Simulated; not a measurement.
# Amorphous SiO: valence band and core levels, part 4 of 7

Wanted: XPS lines and valence band of amorphous SiO, from a random start taken through short hot and cool dynamics.

DFT, LDA, plane-wave PAW, scalar-relativistic; PAW set soft_1.

So far. Step 4 (Dynamics at 1870 K): Beyond half the shortest lattice vector, 4.0 Å, g(r) counts periodic images.

### Step 5. Dynamics at 300 K

A short run with the thermostat set to 300 K, starting from rest and too brief to equilibrate, lets it settle further; the cutoff and mesh are cut down, since only a plausible structure is wanted.

Input file input.yaml:

```yaml
crystal:
  lattice:
    - [7.9933902033, 0.0, 0.0]
    - [0.0, 7.9933902033, 0.0]
    - [0.0, 0.0, 7.9933902033]
  atoms:
    - { symbol: Si, position: [0.1256875625, 0.9225611136, 0.9013424783] }
    - { symbol: Si, position: [0.5521885253, 0.0961056821, 0.4398257213] }
    - { symbol: Si, position: [0.518966115, 0.2723413051, 0.675499747] }
    - { symbol: Si, position: [0.0004789116, 0.5776013058, -0.1651518624] }
    - { symbol: Si, position: [0.6242095849, 0.6124080964, 0.740349661] }
    - { symbol: Si, position: [0.8430067739, 0.3106213692, -0.5001991422] }
    - { symbol: Si, position: [1.0922948069, 1.0233398615, 0.1883681406] }
    - { symbol: Si, position: [1.2130643164, 0.2620735073, 0.3244401705] }
    - { symbol: Si, position: [0.5209936807, 0.9108235841, 0.7692795285] }
    - { symbol: Si, position: [0.7860578952, 1.0250820339, 0.1477357349] }
    - { symbol: Si, position: [0.3442092856, 0.8823483373, 0.1287078621] }
    - { symbol: Si, position: [0.6498394348, 0.6776759744, 1.1224770594] }
    - { symbol: Si, position: [0.566273767, 0.204119946, 0.0733800373] }
    - { symbol: Si, position: [1.2773067655, 0.978883241, 0.5802707327] }
    - { symbol: Si, position: [0.5677514245, 0.3752579462, 0.2839146255] }
    - { symbol: O, position: [1.2091868782, 1.0419885501, 0.752873609] }
    - { symbol: O, position: [1.2520644265, 1.1970722254, 0.509222041] }
    - { symbol: O, position: [0.4708520008, 0.729152004, 0.2154478613] }
    - { symbol: O, position: [0.713304963, 0.5131665255, 0.2530009411] }
    - { symbol: O, position: [1.0274054474, 0.3746555719, -0.5713883567] }
    - { symbol: O, position: [0.5509418131, 1.2914877633, -0.1178901804] }
    - { symbol: O, position: [1.3545734608, 0.4170777288, 0.2926880536] }
    - { symbol: O, position: [0.3053446372, 0.8089848359, 0.9237259838] }
    - { symbol: O, position: [0.4360771255, 1.0496813443, 0.1140804199] }
    - { symbol: O, position: [0.7063622069, 0.0082606177, 0.3335602262] }
    - { symbol: O, position: [0.6311238225, 0.5838563676, 0.948407786] }
    - { symbol: O, position: [0.8266085142, 0.5193624446, 0.6830054223] }
    - { symbol: O, position: [0.8097980724, 0.8037162285, 0.0979630255] }
    - { symbol: O, position: [0.518813509, 0.4808294198, 0.6364073864] }
    - { symbol: O, position: [0.9782525507, 0.7865015351, -0.1260921425] }
kpoints:
  mp_grid: { grid: [1, 1, 1] }
scf:
  occupations: { method: fermi_dirac, width: 0.1 }
  n_extra_bands: 21
hamiltonian:
  xc: lda
  pseudopotentials: { kind: paw, paw: { folder: soft_1 }, xc_functional: pbe }
output:
  forces: true
basis:
  ecutwfc: 320
md:
  timestep: 1.5
  n_steps: 264
  ensemble: nvt_langevin
  temperature: 300
  seed: 0
```

On the command line:

```bash
$ dft run input.yaml --threads 8 --pin off --max-ram 23552MiB --backend cpu --events-out ev --progress --plain --runs-dir out
```

Numbers of over 12 decimals in the logs are rounded to 6 here.

Log:

```text
[...]
Crystal: 30 atoms, lattice volume = 510.732 Å³
Basis set: ecut = 320 eV, 6619 PW (Γ)
Bands: 96, of which v1, the nominal top of the filled ones, is band 75 counted from 1 (74 counted from 0)
Symmetry: 1 space group operations
k-points: 1
[...]
SCF iter   1: F=—  HF=-17468.614399 eV  |F-HF|=—  |Δ(HF+E_count)|=         —  Δρ=6.32e-2  dr2=3.38e1  ethr=3.10e-3  ⟨swp⟩=9.0  Hψ=549  notcnv=0  defer=1
[...]
SCF iter  14: F=-17458.733004 eV  HF=-17458.733004 eV  |F-HF|=2.83e-9  |Δ(HF+E_count)|=   1.28e-8  Δρ=1.84e-6  dr2=1.97e-8  ethr=2.00e-11  ⟨swp⟩=3.0  Hψ=402  notcnv=0
SCF 1 converged in 14 iterations: F = -17458.733004 eV  dr2 = 1.97e-8
[...]
md step     0: t =     0.00 fs  T =     0.0 K  F+E_penalty+E_count = -17458.73300405 eV  E_kin = 0.000000 eV  (14 SCF iters)
[...]
SCF iter   7: F=-17458.851973 eV  HF=-17458.851973 eV  |F-HF|=7.88e-9  |Δ(HF+E_count)|=   1.39e-8  Δρ=2.15e-6  dr2=2.61e-8  ethr=2.00e-11  ⟨swp⟩=5.0  Hψ=319  notcnv=0
SCF 2 converged in 7 iterations: F = -17458.851973 eV  dr2 = 2.61e-8
md step     1: t =     1.50 fs  T =    39.3 K  F+E_penalty+E_count = -17458.85197307 eV  E_kin = 0.152495 eV  (7 SCF iters)
[...]
SCF iter   8: F=-17459.171832 eV  HF=-17459.171832 eV  |F-HF|=9.02e-9  |Δ(HF+E_count)|=   3.75e-9  Δρ=1.73e-6  dr2=2.23e-8  ethr=2.00e-11  ⟨swp⟩=3.0  Hψ=413  notcnv=0
SCF 3 converged in 8 iterations: F = -17459.171832 eV  dr2 = 2.23e-8
[...]
md step     2: t =     3.00 fs  T =   121.1 K  F+E_penalty+E_count = -17459.17183247 eV  E_kin = 0.469562 eV  (8 SCF iters)
[... from here on, the SCF cycles and remarks between the steps are left out ...]
md step     3: t =     4.50 fs  T =   228.3 K  F+E_penalty+E_count = -17459.62137963 eV  E_kin = 0.885448 eV  (9 SCF iters)
md step     4: t =     6.00 fs  T =   345.8 K  F+E_penalty+E_count = -17460.12790008 eV  E_kin = 1.341050 eV  (9 SCF iters)
md step     5: t =     7.50 fs  T =   451.0 K  F+E_penalty+E_count = -17460.62359164 eV  E_kin = 1.748982 eV  (7 SCF iters)
md step     6: t =     9.00 fs  T =   551.5 K  F+E_penalty+E_count = -17461.06129604 eV  E_kin = 2.138486 eV  (7 SCF iters)
md step     7: t =    10.50 fs  T =   629.8 K  F+E_penalty+E_count = -17461.41074625 eV  E_kin = 2.442196 eV  (6 SCF iters)
md step     8: t =    12.00 fs  T =   710.3 K  F+E_penalty+E_count = -17461.65874142 eV  E_kin = 2.754440 eV  (7 SCF iters)
md step     9: t =    13.50 fs  T =   749.6 K  F+E_penalty+E_count = -17461.81014833 eV  E_kin = 2.906915 eV  (7 SCF iters)
md step    10: t =    15.00 fs  T =   747.2 K  F+E_penalty+E_count = -17461.88678911 eV  E_kin = 2.897574 eV  (10 SCF iters)
md step    11: t =    16.50 fs  T =   760.2 K  F+E_penalty+E_count = -17461.91676221 eV  E_kin = 2.948047 eV  (7 SCF iters)
md step    12: t =    18.00 fs  T =   750.0 K  F+E_penalty+E_count = -17461.92763658 eV  E_kin = 2.908514 eV  (7 SCF iters)
md step    13: t =    19.50 fs  T =   752.8 K  F+E_penalty+E_count = -17461.93963548 eV  E_kin = 2.919228 eV  (7 SCF iters)
md step    14: t =    21.00 fs  T =   755.2 K  F+E_penalty+E_count = -17461.95661091 eV  E_kin = 2.928505 eV  (7 SCF iters)
md step    15: t =    22.50 fs  T =   773.7 K  F+E_penalty+E_count = -17461.96727345 eV  E_kin = 3.000222 eV  (7 SCF iters)
md step    16: t =    24.00 fs  T =   747.8 K  F+E_penalty+E_count = -17461.96755464 eV  E_kin = 2.899638 eV  (7 SCF iters)
md step    17: t =    25.50 fs  T =   737.9 K  F+E_penalty+E_count = -17461.96244358 eV  E_kin = 2.861391 eV  (7 SCF iters)
md step    18: t =    27.00 fs  T =   721.2 K  F+E_penalty+E_count = -17461.96740304 eV  E_kin = 2.796695 eV  (6 SCF iters)
md step    19: t =    28.50 fs  T =   699.9 K  F+E_penalty+E_count = -17462.00605337 eV  E_kin = 2.713912 eV  (7 SCF iters)
md step    20: t =    30.00 fs  T =   707.3 K  F+E_penalty+E_count = -17462.08372376 eV  E_kin = 2.742718 eV  (10 SCF iters)
md step    21: t =    31.50 fs  T =   700.6 K  F+E_penalty+E_count = -17462.21312769 eV  E_kin = 2.716954 eV  (6 SCF iters)
md step    22: t =    33.00 fs  T =   736.8 K  F+E_penalty+E_count = -17462.38782313 eV  E_kin = 2.857092 eV  (7 SCF iters)
md step    23: t =    34.50 fs  T =   763.0 K  F+E_penalty+E_count = -17462.56240211 eV  E_kin = 2.958875 eV  (7 SCF iters)
md step    24: t =    36.00 fs  T =   757.8 K  F+E_penalty+E_count = -17462.70935699 eV  E_kin = 2.938555 eV  (7 SCF iters)
md step    25: t =    37.50 fs  T =   783.7 K  F+E_penalty+E_count = -17462.81699565 eV  E_kin = 3.038879 eV  (6 SCF iters)
md step    26: t =    39.00 fs  T =   808.9 K  F+E_penalty+E_count = -17462.87774535 eV  E_kin = 3.136670 eV  (6 SCF iters)
md step    27: t =    40.50 fs  T =   771.1 K  F+E_penalty+E_count = -17462.91303217 eV  E_kin = 2.990051 eV  (5 SCF iters)
md step    28: t =    42.00 fs  T =   801.1 K  F+E_penalty+E_count = -17462.95450722 eV  E_kin = 3.106695 eV  (6 SCF iters)
md step    29: t =    43.50 fs  T =   838.7 K  F+E_penalty+E_count = -17463.01687500 eV  E_kin = 3.252298 eV  (6 SCF iters)
md step    30: t =    45.00 fs  T =   819.7 K  F+E_penalty+E_count = -17463.10077703 eV  E_kin = 3.178675 eV  (9 SCF iters)
md step    31: t =    46.50 fs  T =   843.5 K  F+E_penalty+E_count = -17463.18360142 eV  E_kin = 3.270757 eV  (6 SCF iters)
md step    32: t =    48.00 fs  T =   841.8 K  F+E_penalty+E_count = -17463.23035691 eV  E_kin = 3.264437 eV  (6 SCF iters)
md step    33: t =    49.50 fs  T =   793.4 K  F+E_penalty+E_count = -17463.21350008 eV  E_kin = 3.076742 eV  (6 SCF iters)
md step    34: t =    51.00 fs  T =   772.8 K  F+E_penalty+E_count = -17463.12417315 eV  E_kin = 2.996909 eV  (6 SCF iters)
md step    35: t =    52.50 fs  T =   735.2 K  F+E_penalty+E_count = -17462.97306033 eV  E_kin = 2.851039 eV  (6 SCF iters)
md step    36: t =    54.00 fs  T =   687.1 K  F+E_penalty+E_count = -17462.79189080 eV  E_kin = 2.664272 eV  (6 SCF iters)
md step    37: t =    55.50 fs  T =   635.1 K  F+E_penalty+E_count = -17462.63307116 eV  E_kin = 2.462735 eV  (6 SCF iters)
md step    38: t =    57.00 fs  T =   621.1 K  F+E_penalty+E_count = -17462.55086264 eV  E_kin = 2.408664 eV  (6 SCF iters)
md step    39: t =    58.50 fs  T =   637.1 K  F+E_penalty+E_count = -17462.56797298 eV  E_kin = 2.470472 eV  (6 SCF iters)
[...]
md step    64: t =    96.00 fs  T =   683.9 K  F+E_penalty+E_count = -17464.06885995 eV  E_kin = 2.651926 eV  (7 SCF iters)
md step    65: t =    97.50 fs  T =   702.6 K  F+E_penalty+E_count = -17464.17863449 eV  E_kin = 2.724573 eV  (7 SCF iters)
md step    66: t =    99.00 fs  T =   722.4 K  F+E_penalty+E_count = -17464.25314271 eV  E_kin = 2.801213 eV  (6 SCF iters)
md step    67: t =   100.50 fs  T =   717.8 K  F+E_penalty+E_count = -17464.27697090 eV  E_kin = 2.783500 eV  (7 SCF iters)
md step    68: t =   102.00 fs  T =   717.6 K  F+E_penalty+E_count = -17464.26691011 eV  E_kin = 2.782671 eV  (7 SCF iters)
md step    69: t =   103.50 fs  T =   698.5 K  F+E_penalty+E_count = -17464.24649337 eV  E_kin = 2.708766 eV  (7 SCF iters)
md step    70: t =   105.00 fs  T =   668.4 K  F+E_penalty+E_count = -17464.23028171 eV  E_kin = 2.592042 eV  (10 SCF iters)
md step    71: t =   106.50 fs  T =   669.6 K  F+E_penalty+E_count = -17464.22851999 eV  E_kin = 2.596679 eV  (7 SCF iters)
md step    72: t =   108.00 fs  T =   664.8 K  F+E_penalty+E_count = -17464.24831444 eV  E_kin = 2.578016 eV  (7 SCF iters)
md step    73: t =   109.50 fs  T =   680.3 K  F+E_penalty+E_count = -17464.27915149 eV  E_kin = 2.638174 eV  (7 SCF iters)
md step    74: t =   111.00 fs  T =   664.0 K  F+E_penalty+E_count = -17464.30791370 eV  E_kin = 2.574779 eV  (7 SCF iters)
SCF iter   1: F=—  HF=-17464.328984 eV  |F-HF|=—  |Δ(HF+E_count)|=         —  Δρ=2.24e-4  dr2=2.07e-4  ethr=1.18e-6  ⟨swp⟩=5.0  Hψ=280  notcnv=0  defer=7
[...]
SCF iter   6: F=-17464.328901 eV  HF=-17464.328901 eV  |F-HF|=4.39e-9  |Δ(HF+E_count)|=   6.43e-9  Δρ=1.14e-6  dr2=7.01e-9  ethr=2.00e-11  ⟨swp⟩=5.0  Hψ=346  notcnv=0
SCF 76 converged in 6 iterations: F = -17464.328901 eV  dr2 = 7.01e-9
md step    75: t =   112.50 fs  T =   669.8 K  F+E_penalty+E_count = -17464.32890096 eV  E_kin = 2.597306 eV  (6 SCF iters)
SCF iter   1: F=—  HF=-17464.333592 eV  |F-HF|=—  |Δ(HF+E_count)|=         —  Δρ=2.03e-4  dr2=1.78e-4  ethr=1.38e-6  ⟨swp⟩=4.0  Hψ=266  notcnv=0  defer=7
[...]
SCF iter   5: F=—  HF=-17464.333538 eV  |F-HF|=—  |Δ(HF+E_count)|=   2.19e-5  Δρ=7.13e-6  dr2=3.05e-7  ethr=1.2
```

The job ended after 2 min (8 threads of Intel Xeon 6975P-C (Granite Rapids), shared host; peak memory 0.48 GiB).

Rows from the run:

| time (fs) | T (K) | potential (meV/atom) |
| --- | --- | --- |
| 0.0 | 0 | 0.0 |
| 27.0 | 721 | -107.8 |
| 52.5 | 735 | -141.3 |
| 79.5 | 811 | -161.6 |
| 105.0 | 668 | -183.2 |
| 132.0 | 619 | -192.9 |
| 159.0 | 501 | -193.5 |
| 184.5 | 486 | -206.7 |
| 211.5 | 453 | -215.8 |
| 237.0 | 374 | -228.4 |
| 264.0 | 481 | -250.9 |
| 291.0 | 586 | -271.2 |
| 316.5 | 505 | -280.2 |
| 343.5 | 420 | -275.5 |
| 369.0 | 443 | -282.5 |
| 396.0 | 408 | -288.6 |

Mean square displacement at the end: Si 0.83 Å², O 0.92 Å².

Positions (Å) and forces (eV/Å) at 396.0 fs:

```xyz
30
Lattice="7.993 0.000 0.000 0.000 7.993 0.000 0.000 0.000 7.993" Properties=species:S:1:pos:R:3:forces:R:3 pbc="T T T"
Si    0.771    7.751    7.013   -0.332    0.341    0.218
Si    5.216    1.264    3.808    1.046   -0.336    1.016
Si    4.740    2.671    5.728    0.055    0.075   -0.597
Si    0.013    5.732   -2.858   -1.248   -0.570   -0.716
Si    4.906    5.621    5.650    1.565    1.865    0.945
Si    7.633    3.191   -3.119    0.034    0.179   -0.128
Si    8.987    8.266    1.421    0.294    0.655   -0.674
Si    9.655    1.992    2.896   -0.106    0.604    0.188
Si    3.925    7.362    4.221   -0.563   -0.485    0.318
Si    6.784    8.030    1.722   -0.828    0.188   -0.124
Si    2.866    7.306    0.605    0.819   -0.731   -1.478
Si    5.119    5.527    8.885   -0.658   -0.657    0.641
Si    5.159    1.522    0.498    0.240   -2.752    0.328
Si   10.371    8.948    4.936    0.624   -0.535   -0.596
Si    4.468    2.715    2.215    0.156    1.664   -0.536
O     8.943    8.786    5.741   -0.137    0.514   -0.039
O    11.293    9.945    5.830   -1.278    0.315    0.501
O     3.578    5.940    1.085   -0.876    0.748    0.558
O     5.164    4.131    1.743    0.551    0.078    0.098
O     8.448    3.020   -4.522    0.143   -0.308    0.028
O     5.410   10.393   -0.801    0.516    0.940   -1.301
O    10.879    2.979    2.346   -1.527   -0.486    0.207
O     2.159    6.921    7.103    1.132   -0.298    0.882
O     4.055    8.345    0.133   -0.345   -0.021    0.819
O     6.740    0.794    3.220   -1.072   -0.250    0.249
O     5.284    5.551    7.299    0.278    0.038   -1.355
O     6.354    5.415    4.856    0.938   -0.209   -0.317
O     6.141    6.520    1.643    0.525    0.505    0.106
O     4.206    4.227    5.434   -0.392   -2.271   -0.338
O     7.701    6.624   -1.540    0.444    1.198    1.099
```

The pair distribution g(r) has structure finer than the step of the table below, so its rows give means over 0.25 Å, whole bins alone (the curve runs from 0.0350 to 5.56 Å). Peaks (Å: height): Si–Si 2.413: 2.77, 2.973: 1.75, 3.182: 1.85, 3.742: 1.89, 4.301: 1.50, 4.511: 1.49, 4.721: 1.77; Si–O 1.644: 21.3; O–O 2.553: 5.35, 3.182: 2.10, 3.602: 0.995, 4.441: 1.31, 4.721: 2.20, 4.861: 2.43, 5.141: 1.56.

From the last frames. Table of pair distribution g(r) by r; means over each step:

| r (Å) | Si–Si | Si–O | O–O |
| --- | --- | --- | --- |
| 1.25 | 0 | 0 | 0 |
| 1.50 | 0 | 3.29 | 0 |
| 1.75 | 0 | 4.76 | 0 |
| 2.00 | 0 | 0 | 0 |
| 2.25 | 1.76 | 0.00708 | 0.0425 |
| 2.50 | 1.67 | 0.109 | 3.22 |
| 2.75 | 0.530 | 0.113 | 2.14 |
| 3.00 | 1.48 | 0.776 | 0.371 |
| 3.25 | 0.928 | 1.70 | 0.891 |
| 3.50 | 0.464 | 1.29 | 0.829 |
| 3.75 | 0.884 | 1.21 | 0.641 |
| 4.00 | 0.980 | 0.968 | 0.588 |
| 4.25 | 1.13 | 1.31 | 0.411 |
| 4.50 | 1.04 | 0.624 | 0.992 |
| 4.75 | 1.21 | 0.895 | 1.50 |
| 5.00 | 1.05 | 1.12 | 1.26 |
| 5.25 | 1.08 | 0.737 | 1.01 |

Beyond half the shortest lattice vector, 4.0 Å, g(r) counts periodic images.

This step gave:

| Item | Value |
| --- | --- |
| free energy | -17467.3919 eV |
| energy at zero smearing | -17467.3793 eV |
| smearing term TS | 0.02523 eV |
| Fermi energy | 4.312 eV |
| gap on the k-mesh | 0.8909 eV |

(Part 4 of 7 ends here.)

[Logs are printed without paths, hosts, clocks, repeated set-up lines and the standing remarks that a program may print on its own settings, such as how far it seeks lower states.]

[Hosts, paths, dates, database ids (printed as entryN), source tags and the programs' standing remarks are cut or masked in the printed files.]

[Maps of the electrostatic potential energy from the program leave out the sawtooth potential of an applied field or a dipole correction, so their vacuum need not be flat; work functions include it.]
